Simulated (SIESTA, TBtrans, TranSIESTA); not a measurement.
## Green-function transport: K chain with two Al atoms in line

Wanted: T(E) and the current-voltage curve of K chain with two Al atoms in line. The current runs along the third cell vector; the first and last atoms are layers of the leads.

Calculated with SIESTA 5.4.2, TranSIESTA 5.4.2 and TBtrans 5.4.2; PBEsol, numerical atomic orbitals (DZP), PseudoDojo norm-conserving files converted to PSML; Green functions with half-infinite leads, in the first sound run; inputs show where later runs differ.

Report form: the programs' logs are mostly left out.

## Step 1: The structure

The cell holds 10 atoms: 8 K and 2 Al. Its edges and angles: a = 9.000 Å, b = 9.000 Å, c = 37.458 Å, α = 90.0°, β = 90.0°, γ = 90.0°. Regions: left electrode layer, 2 atoms (2 K); scattering region, 6 atoms (4 K and 2 Al); right electrode layer, 2 atoms (2 K). Vacuum lies along a and b. The structure's axis is c.

As a file:

```cif
data_structure
_symmetry_space_group_name_H-M 'P 1'
_symmetry_Int_Tables_number 1
_cell_length_a 9.0000
_cell_length_b 9.0000
_cell_length_c 37.4578
_cell_angle_alpha 90.000
_cell_angle_beta 90.000
_cell_angle_gamma 90.000
_cell_volume 3034.08
loop_
_atom_site_label
_atom_site_type_symbol
_atom_site_fract_x
_atom_site_fract_y
_atom_site_fract_z
_atom_site_occupancy
K1 K 0.50000 0.50000 0.05473 1
K2 K 0.50000 0.50000 0.16418 1
K3 K 0.50000 0.50000 0.27364 1
K4 K 0.50000 0.50000 0.38310 1
Al5 Al 0.50000 0.50000 0.46796 1
Al6 Al 0.50000 0.50000 0.53204 1
K7 K 0.50000 0.50000 0.61690 1
K8 K 0.50000 0.50000 0.72636 1
K9 K 0.50000 0.50000 0.83582 1
K10 K 0.50000 0.50000 0.94527 1
```

## Step 2: Bulk run of the lead

First the electrode alone: a periodic run of one principal layer, saved for the self-energies. Its Fermi level is the reference for all that follows.

Input file ELEC.fdf:

```
SystemLabel ELEC
NumberOfAtoms 2
NumberOfSpecies 2
%block ChemicalSpeciesLabel
  1 19 K
  2 13 Al
%endblock ChemicalSpeciesLabel
LatticeConstant 1.0 Ang
%block LatticeVectors
  9.000000 0.000000 0.000000
  0.000000 9.000000 0.000000
  0.000000 0.000000 8.200000
%endblock LatticeVectors
AtomicCoordinatesFormat Ang
%block AtomicCoordinatesAndAtomicSpecies
  4.500000 4.500000 2.050000 1
  4.500000 4.500000 6.150000 1
%endblock AtomicCoordinatesAndAtomicSpecies
XC.Functional GGA
XC.Authors PBEsol
PAO.BasisSize DZP
PAO.EnergyShift 0.01 Ry
PAO.SplitNorm 0.15
Mesh.Cutoff 300 Ry
ElectronicTemperature 300 K
Spin non-polarized
MaxSCFIterations 200
SCF.MustConverge true
SCF.DM.Tolerance 0.0001
SCF.H.Tolerance 0.001 eV
SCF.Mixer.Method Pulay
SCF.Mixer.Weight 0.1
SCF.Mixer.History 10
WriteMullikenPop 1
%block kgrid.MonkhorstPack
  1 0 0 0.0
  0 1 0 0.0
  0 0 38 0.0
%endblock kgrid.MonkhorstPack
Diag.ParallelOverK true
TS.HS.Save true
TS.DE.Save true
```

Command:

```bash
> OMP_NUM_THREADS=1 mpirun -n 4 siesta ELEC.fdf > main.lead.out
```

It took 3.8 s on 4 MPI ranks of Arm Neoverse V2, shared host; peak memory 0.8 GiB.

Numbers from this step:

```
free energy                                    : -1629.7785 eV
Fermi energy                                   : -2.272 eV
orbitals                                       : 18
largest coupling past the next principal layer : 0 eV
```

SIESTA lists orbital radii in bohr. The longest on the lead's atoms, 10.01 bohr, is 5.30 Å, so two such orbitals overlap up to 10.60 Å; the nearest atoms of layers two apart are 12.30 Å apart. The projectors of the pseudopotentials let the Hamiltonian reach a little farther than the overlap.

A principal layer may touch only the next one. The stored Hamiltonian has no element past the next layer.

## Step 3: The junction at zero bias, case first run

This step: PBEsol, numerical atomic orbitals (DZP), PseudoDojo norm-conserving files converted to PSML; open system by non-equilibrium Green functions (TranSIESTA 5.4.2).

The scattering region is made self-consistent with the leads attached; the density comes from a contour in the complex plane, and the charge is free to flow in or out.

Input file DEV.fdf:

```
SystemLabel DEV
NumberOfAtoms 10
NumberOfSpecies 2
%block ChemicalSpeciesLabel
  1 19 K
  2 13 Al
%endblock ChemicalSpeciesLabel
LatticeConstant 1.0 Ang
%block LatticeVectors
  9.000000 0.000000 0.000000
  0.000000 9.000000 0.000000
  0.000000 0.000000 37.457800
%endblock LatticeVectors
AtomicCoordinatesFormat Ang
%block AtomicCoordinatesAndAtomicSpecies
  4.500000 4.500000 2.050000 1
  4.500000 4.500000 6.150000 1
  4.500000 4.500000 10.250000 1
  4.500000 4.500000 14.350000 1
  4.500000 4.500000 17.528900 2
  4.500000 4.500000 19.928900 2
  4.500000 4.500000 23.107800 1
  4.500000 4.500000 27.207800 1
  4.500000 4.500000 31.307800 1
  4.500000 4.500000 35.407800 1
%endblock AtomicCoordinatesAndAtomicSpecies
XC.Functional GGA
XC.Authors PBEsol
PAO.BasisSize DZP
PAO.EnergyShift 0.01 Ry
PAO.SplitNorm 0.15
Mesh.Cutoff 300 Ry
ElectronicTemperature 300 K
Spin non-polarized
MaxSCFIterations 200
SCF.MustConverge true
SCF.DM.Tolerance 0.002
SCF.H.Tolerance 0.03 eV
TS.SCF.DM.Tolerance 0.0001
TS.SCF.H.Tolerance 2.205e-04 Ry
SCF.Mixer.Method Pulay
SCF.Mixer.Weight 0.1
SCF.Mixer.History 10
WriteMullikenPop 1
%block kgrid.MonkhorstPack
  1 0 0 0.0
  0 1 0 0.0
  0 0 5 0.0
%endblock kgrid.MonkhorstPack
%block TS.Elecs
  Left
  Right
%endblock TS.Elecs
%block TS.Elec.Left
  HS ELEC.TSHS
  DM-init bulk
  chemical-potential Left
  semi-inf-direction -A3
  electrode-position 1
  bulk true
  Eta 0.0001 eV
  Out-of-core true
  tbt.Out-of-core false
%endblock TS.Elec.Left
%block TS.Elec.Right
  HS ELEC.TSHS
  DM-init bulk
  chemical-potential Right
  semi-inf-direction +A3
  electrode-position end -1
  bulk true
  Eta 0.0001 eV
  Out-of-core true
  tbt.Out-of-core false
%endblock TS.Elec.Right
%block TS.ChemPots
  Left
  Right
%endblock TS.ChemPots
%block TS.ChemPot.Left
  mu V/2
  contour.eq
    begin
      C-Left
      T-Left
    end
%endblock TS.ChemPot.Left
%block TS.Contour.C-Left
  part circle
  from -60.0 eV + V/2 to -10 kT + V/2
  points 40
  method g-legendre
%endblock TS.Contour.C-Left
%block TS.Contour.T-Left
  part tail
  from prev to inf
  points 10
  method g-fermi
%endblock TS.Contour.T-Left
%block TS.ChemPot.Right
  mu -V/2
  contour.eq
    begin
      C-Right
      T-Right
    end
%endblock TS.ChemPot.Right
%block TS.Contour.C-Right
  part circle
  from -60.0 eV - V/2 to -10 kT - V/2
  points 40
  method g-legendre
%endblock TS.Contour.C-Right
%block TS.Contour.T-Right
  part tail
  from prev to inf
  points 10
  method g-fermi
%endblock TS.Contour.T-Right
TS.Elecs.Neglect.Principal true
TS.Contours.Eq.Pole 2.5 eV
%block TS.Contours.nEq
  neq
%endblock TS.Contours.nEq
%block TS.Contour.nEq.neq
  part line
  from -|V|/2 - 5 kT to |V|/2 + 5 kT
  delta 0.02 eV
  method mid-rule
%endblock TS.Contour.nEq.neq
SaveElectrostaticPotential true
DM.UseSaveDM true
SolutionMethod transiesta
TS.Voltage 0 eV
TS.SCF.dQ.Converge false
TS.Contours.nEq.Eta 0.005 eV
```

Command:

```bash
> OMP_NUM_THREADS=1 mpirun -n 4 siesta DEV.fdf > main.scf0.out
```

Wall time 62 s (4 MPI ranks); peak memory 1.3 GiB.

Numbers from this step:

* orbitals: 98
* excess charge of the open region: 0.00974 e

The open region is not held to a fixed charge; it ends 0.0097 electron over neutrality, which is small. The largest force on an atom between the electrode layers and over 3 Å from them is 1.0 eV/Å, so this geometry lies well off its minimum at this level.

## Step 4: Transmission at zero bias, case first run

This step: PBEsol, numerical atomic orbitals (DZP), PseudoDojo norm-conserving files converted to PSML; open system by non-equilibrium Green functions (TBtrans 5.4.2).

With the Hamiltonian fixed, the transmission follows on an energy grid along the real axis; no further self-consistency is needed.

Input file TBT.fdf:

```
TS.Voltage 0 eV
%block TBT.k
  1 0 0 0.0
  0 1 0 0.0
  0 0 1 0.0
%endblock TBT.k
%block TBT.Contour.line
  from -2.0125 eV to 2.0125 eV
  delta 0.025 eV
  method mid-rule
%endblock TBT.Contour.line
TBT.T.Bulk true
TBT.DOS.Gf true
TBT.T.Eig 3
TBT.Elecs.Eta 0.0001 eV
TBT.DOS.A true
TBT.Current.Orb true
%include DEV.fdf
```

Command:

```bash
> OMP_NUM_THREADS=1 mpirun -n 4 tbtrans TBT.fdf > main.tbt0.out
```

The job ended after 0.68 s (4 MPI ranks; peak memory 0.18 GiB).

Numbers from this step:

```yaml
transmission_at_the_fermi_level: 0.6388
open_channels_of_the_lead: 0.9996
conductance: 0.6382 G₀
thermopower: 9.913 μV/K
```

One spin; set to 0 where a lead has no channel. Transmission against energy, zero at the Fermi level:

energy (eV), transmission and a bar:
```
   -2.000       0.00 
   -1.800       0.00 
   -1.600       0.00 
   -1.400       0.00 
   -1.200       0.00 
   -1.000       0.00 
   -0.800       0.00 
   -0.600       0.96 ###############
   -0.575       1.00 ###############
   -0.400       0.89 ##############
   -0.200       0.79 ############
    0.000       0.64 ##########
    0.200       0.47 #######
    0.400       0.34 #####
    0.600       0.27 ####
    0.800       0.22 ###
    1.000       0.19 ###
    1.200       0.16 ##
    1.400       0.12 ##
    1.600       1.08 ################
    1.675       1.98 ##############################
    1.800       1.32 ####################
    2.000       0.84 #############
```

Mulliken DOS an atom, one spin over height of the atomic layer and energy from the Fermi level.

log10 of the mean of each cell in states/eV; the least values stand at a floor. Values, 12 rows by 6 columns:
```
 0.1 -0.2  0.0  0.0 -0.2  0.1
 0.1  0.0 -0.1 -0.1  0.0  0.1
-0.7 -0.6 -1.3 -1.3 -0.6 -0.7
-0.9 -0.5 -1.2 -1.2 -0.5 -0.9
-0.7 -0.5 -1.0 -1.0 -0.5 -0.7
-0.4 -0.5 -0.8 -0.8 -0.5 -0.4
-0.3 -0.5 -0.6 -0.6 -0.5 -0.3
-0.1 -0.2 -0.3 -0.3 -0.2 -0.1
-4.0 -4.4 -4.5 -4.5 -4.4 -4.0
-4.4 -5.5 -5.3 -5.3 -5.5 -4.4
-4.4 -5.5 -5.4 -5.4 -5.5 -4.4
-4.5 -5.5 -5.4 -5.4 -5.5 -4.5
```
Columns: height of the atomic layer (Å) from 10.2 to 27.2 (not evenly spaced); rows upwards: energy from the Fermi level (eV) from -2 to 2.

One spin. Table of open channels of the lead by energy, zero at the Fermi level:

```csv
energy (eV),open channels of the lead
-0.800,9.2e-9
-0.600,0.999
-0.400,0.999
-0.200,0.999
0.000,1.000
0.200,1.000
0.400,1.000
0.600,1.000
0.800,1.000
1.000,1.000
1.200,1.000
1.400,1.000
1.600,2.00
1.800,2.00
2.000,2.00
```

The density of states, device has structure finer than the step of the table below, so its rows give means over 0.1 eV, whole bins alone (the curve runs from -2 to 2 eV). Peaks (eV: height): -0.62: 9.19, 1.62: 15.8.

One spin; device region. Density of states, device against energy, zero at the Fermi level; means over each step:

energy (eV), density of states, device (states/eV) and a bar:
```
     -0.8        0.0 
     -0.7        0.0 
     -0.6        6.1 ##############
     -0.5        3.4 ########
     -0.4        2.5 ######
     -0.3        2.3 #####
     -0.2        2.2 #####
     -0.1        2.1 #####
      0.0        2.0 #####
      0.1        1.8 ####
      0.2        1.7 ####
      0.3        1.5 ###
      0.4        1.3 ###
      0.5        1.2 ###
      0.6        1.1 ##
      0.7        1.0 ##
      0.8        1.0 ##
      0.9        1.0 ##
      1.0        1.0 ##
      1.1        1.0 ##
      1.2        1.0 ##
      1.3        1.0 ##
      1.4        1.0 ##
      1.5        1.4 ###
      1.6       13.0 ##############################
      1.7        9.5 ######################
      1.8        5.7 #############
      1.9        4.9 ###########
```

Table of eigenchannel transmission by energy, zero at the Fermi level:

```csv
energy (eV),channel 1,channel 2,channel 3
-0.800,9.6e-11,5.3e-13,0
-0.600,0.957,1.7e-12,0
-0.400,0.892,1.7e-12,0
-0.200,0.793,1.7e-12,0
0.000,0.639,1.7e-12,0
0.200,0.468,1.7e-12,0
0.400,0.342,1.7e-12,0
0.600,0.265,1.6e-12,0
0.800,0.221,1.6e-12,0
1.000,0.193,1.5e-12,0
1.200,0.164,1.5e-12,3.3e-14
1.400,0.115,1.4e-11,1.4e-11
1.600,0.538,0.538,7.5e-7
1.800,0.659,0.659,9.2e-9
2.000,0.420,0.420,2.0e-7
```

The conductance is 0.638 G0. At the Fermi level one eigenchannel carries it, with T = 0.64. By hand: With G0 = 2e²/h = 77.48 µS, G = 0.638 × 77.48 µS = 49.4 µS, a resistance of 20.2 kΩ. Mott's formula S = −(π²k²T/3e) d ln T/dE has the factor 7.33 µV/K × eV at 300 K; T(−0.05 eV) = 0.6820 and T(+0.05 eV) = 0.5945 give a slope of -1.37 per eV and S ≈ 10.1 µV/K, against 9.91 from the full integral. The shot noise follows from the channels: F = ΣT(1 − T)/ΣT = 0.231 / 0.639 = 0.36.

## Step 5: Self-consistent junction under bias, bias 0.25 V

This step: PBEsol, numerical atomic orbitals (DZP), PseudoDojo norm-conserving files converted to PSML; open system by non-equilibrium Green functions (TranSIESTA 5.4.2).

The lower lead's level is set to +0.125 eV and the upper one's to -0.125 eV. The run starts from the density of the voltage before, since a large jump in bias often fails to converge.

DEV.fdf, as its differences from that of step 3:

```diff
@@ -34,3 +34,3 @@
 Spin non-polarized
-MaxSCFIterations 200
+MaxSCFIterations 120
 SCF.MustConverge true
@@ -39,6 +39,6 @@
 TS.SCF.DM.Tolerance 0.0001
-TS.SCF.H.Tolerance 2.205e-04 Ry
+TS.SCF.H.Tolerance 3.675e-04 Ry
 SCF.Mixer.Method Pulay
 SCF.Mixer.Weight 0.1
-SCF.Mixer.History 10
+SCF.Mixer.History 4
 WriteMullikenPop 1
@@ -133,3 +133,3 @@
 SolutionMethod transiesta
-TS.Voltage 0 eV
+TS.Voltage 0.25 eV
 TS.SCF.dQ.Converge false
```

Command:

```bash
> OMP_NUM_THREADS=1 mpirun -n 4 siesta DEV.fdf > main.scf0.25.out
```

Run time: 25 s. Hardware: 4 MPI ranks; peak memory 1.3 GiB.

Numbers from this step:

```
excess charge of the open region : 0.00416 e
```

Electrostatic, mean over the points within 1.5 Å of the atoms' projections. Table of potential energy less that at 0 V, bias 0.25 V by z:

```csv
z (Å),"potential energy less that at 0 V, bias 0.25 V (eV)"
0,0.125
1,0.121
2,0.117
3,0.112
4,0.107
5,0.103
6,0.101
7,0.0957
8,0.0691
9,0.0644
10,0.0706
11,0.0763
12,0.0683
13,0.0432
14,0.0220
15,1.0e-3
16,-5.8e-4
17,0.103
18,0.146
19,0.141
20,0.153
21,0.00879
22,0.00188
23,-2.7e-5
24,-0.00481
25,-0.0379
26,-0.0836
27,-0.105
28,-0.115
29,-0.114
30,-0.114
31,-0.116
32,-0.113
33,-0.113
34,-0.115
35,-0.118
36,-0.120
37,-0.124
```

The open region is not held to a fixed charge; it ends 0.0042 electron over neutrality, which is small.

## Step 6: Transmission and current under bias, bias 0.25 V

This step: PBEsol, numerical atomic orbitals (DZP), PseudoDojo norm-conserving files converted to PSML; open system by non-equilibrium Green functions (TBtrans 5.4.2).

The transmission is formed anew from the Hamiltonian under bias, and the current is its integral weighted by the difference of the leads' Fermi functions.

TBT.fdf, as its differences from that of step 4:

```diff
@@ -1,2 +1,2 @@
-TS.Voltage 0 eV
+TS.Voltage 0.25 eV
 %block TBT.k
```

Command:

```bash
> OMP_NUM_THREADS=1 mpirun -n 4 tbtrans TBT.fdf > main.tbt0.25.out
```

Wall time 0.67 s (4 MPI ranks); peak memory 0.19 GiB.

Numbers from this step:

- transmission at the Fermi level: 0.7138
- current: 1.38e-5 A, both spins

One spin; bias 0.25 V; set to 0 where a lead has no channel. The transmission by energy, zero at the mean Fermi level:

```csv
energy (eV),transmission
-2.000,0
-1.900,0
-1.800,0
-1.700,0
-1.600,0
-1.500,0
-1.400,0
-1.300,0
-1.200,0
-1.100,0
-1.000,0
-0.900,0
-0.800,0
-0.700,0
-0.600,0
-0.500,0.970
-0.475,0.991
-0.400,0.981
-0.300,0.952
-0.200,0.895
-0.100,0.812
0.000,0.714
0.100,0.613
0.200,0.520
0.300,0.443
0.400,0.380
0.500,0.332
0.600,0.294
0.700,0.266
0.800,0.243
0.900,0.225
1.000,0.208
1.100,0.192
1.200,0.172
1.300,0.145
1.400,0.101
1.500,7.5e-5
1.600,6.6e-5
1.700,1.73
1.775,1.99
1.800,1.95
1.900,1.52
2.000,1.14
```

The current is 13.8 μA for both spins, so I/V is 0.713 G0. TBtrans prints one spin, half of that. By hand: Landauer's sum over the window from -0.125 to 0.125 eV: T at five even points is 0.835, 0.776, 0.714, 0.650, 0.589, Simpson's rule gives a mean of 0.713, and I ≈ 77.48 µS × 0.713 × 0.25 V = 13.8 μA, with sharp Fermi edges.

## Step 7: Self-consistent junction under bias, bias 0.5 V

This step: PBEsol, numerical atomic orbitals (DZP), PseudoDojo norm-conserving files converted to PSML; open system by non-equilibrium Green functions (TranSIESTA 5.4.2).

The bias moves on to 0.5 V from the last converged density.

DEV.fdf, as its differences from that of step 5:

```diff
@@ -133,3 +133,3 @@
 SolutionMethod transiesta
-TS.Voltage 0.25 eV
+TS.Voltage 0.5 eV
 TS.SCF.dQ.Converge false
```

Command:

```bash
> OMP_NUM_THREADS=1 mpirun -n 4 siesta DEV.fdf > main.scf0.5.out
```

Run time: 36 s. Hardware: 4 MPI ranks; peak memory 1.3 GiB.

Electrostatic, mean over the points within 1.5 Å of the atoms' projections. Table of potential energy less that at 0 V, bias 0.5 V by z:

```csv
z (Å),"potential energy less that at 0 V, bias 0.5 V (eV)"
0,0.250
1,0.239
2,0.226
3,0.212
4,0.196
5,0.180
6,0.170
7,0.145
8,0.0672
9,0.0639
10,0.0980
11,0.128
12,0.122
13,0.0733
14,0.0281
15,-0.0317
16,-0.0519
17,0.162
18,0.245
19,0.234
20,0.284
21,-0.00294
22,-0.0103
23,0.0145
24,0.00296
25,-0.0603
26,-0.139
27,-0.185
28,-0.222
29,-0.242
30,-0.253
31,-0.246
32,-0.232
33,-0.228
34,-0.228
35,-0.232
36,-0.239
37,-0.247
```

The open region is not held to a fixed charge; it ends 0.017 electron under neutrality, which is small. Over a third of the bias falls in the electrode layers or within 2 Å of them; a longer scattering region was not tried.

## Step 8: Transmission and current under bias, bias 0.5 V

This step: PBEsol, numerical atomic orbitals (DZP), PseudoDojo norm-conserving files converted to PSML; open system by non-equilibrium Green functions (TBtrans 5.4.2).

TBT.fdf, as its differences from that of step 6:

```diff
@@ -1,2 +1,2 @@
-TS.Voltage 0.25 eV
+TS.Voltage 0.5 eV
 %block TBT.k
```

Command:

```bash
> OMP_NUM_THREADS=1 mpirun -n 4 tbtrans TBT.fdf > main.tbt0.5.out
```

The job ended after 0.67 s (4 MPI ranks; peak memory 0.19 GiB).

One spin; bias 0.5 V; set to 0 where a lead has no channel. The transmission by energy, zero at the mean Fermi level:

energy (eV), transmission and a bar:
```
   -2.000       0.00 
   -1.900       0.00 
   -1.800       0.00 
   -1.700       0.00 
   -1.600       0.00 
   -1.500       0.00 
   -1.400       0.00 
   -1.300       0.00 
   -1.200       0.00 
   -1.100       0.00 
   -1.000       0.00 
   -0.900       0.00 
   -0.800       0.00 
   -0.700       0.00 
   -0.600       0.00 
   -0.500       0.00 
   -0.400       0.00 
   -0.300       0.98 ###############
   -0.250       0.99 ###############
   -0.200       0.97 ###############
   -0.100       0.86 #############
    0.000       0.74 ###########
    0.100       0.62 #########
    0.200       0.53 ########
    0.300       0.46 #######
    0.400       0.40 ######
    0.500       0.36 #####
    0.600       0.32 #####
    0.700       0.30 ####
    0.800       0.27 ####
    0.900       0.25 ####
    1.000       0.23 ####
    1.100       0.21 ###
    1.200       0.18 ###
    1.300       0.12 ##
    1.400       0.00 
    1.500       0.00 
    1.600       0.00 
    1.700       0.00 
    1.800       1.45 ######################
    1.900       1.98 ##############################
    2.000       1.56 ########################
```

The current is 28.7 μA for both spins, so I/V is 0.742 G0. TBtrans prints one spin, half of that. By hand: Landauer's sum over the window from -0.25 to 0.25 eV: T at five even points is 0.988, 0.893, 0.738, 0.597, 0.490, Simpson's rule gives a mean of 0.743, and I ≈ 77.48 µS × 0.743 × 0.5 V = 28.8 μA, with sharp Fermi edges.

## Step 9: Self-consistent junction under bias, bias 0.75 V

This step: PBEsol, numerical atomic orbitals (DZP), PseudoDojo norm-conserving files converted to PSML; open system by non-equilibrium Green functions (TranSIESTA 5.4.2).

The bias moves on to 0.75 V from the last converged density.

DEV.fdf, as its differences from that of step 7:

```diff
@@ -133,3 +133,3 @@
 SolutionMethod transiesta
-TS.Voltage 0.5 eV
+TS.Voltage 0.75 eV
 TS.SCF.dQ.Converge false
```

Command:

```bash
> OMP_NUM_THREADS=1 mpirun -n 4 siesta DEV.fdf > main.scf0.75.out
```

Wall time 49 s (4 MPI ranks); peak memory 1.3 GiB.

Electrostatic, mean over the points within 1.5 Å of the atoms' projections. The potential energy less that at 0 V, bias 0.75 V by z:

```csv
z (Å),"potential energy less that at 0 V, bias 0.75 V (eV)"
0,0.374
1,0.337
2,0.292
3,0.239
4,0.177
5,0.108
6,0.0566
7,-0.0657
8,-0.356
9,-0.347
10,-0.148
11,0.0673
12,0.192
13,0.141
14,0.00458
15,-0.174
16,-0.273
17,0.0467
18,0.209
19,0.111
20,0.0790
21,-0.302
22,-0.320
23,-0.268
24,-0.239
25,-0.251
26,-0.302
27,-0.347
28,-0.393
29,-0.421
30,-0.410
31,-0.368
32,-0.334
33,-0.318
34,-0.315
35,-0.322
36,-0.339
37,-0.364
```

The open region is not held to a fixed charge; it ends 0.12 electron under neutrality, which is much: levels can be shifted. Over a third of the bias falls in the electrode layers or within 2 Å of them; a longer scattering region was not tried.

(Continued in part 2 of 2.)

[Logs are printed without paths, hosts, clocks, repeated set-up lines and the standing remarks that a program may print on its own settings, such as how far it seeks lower states.]

[Hosts, paths, dates, database ids (printed as entryN), source tags and the programs' standing remarks are cut or masked in the printed files.]
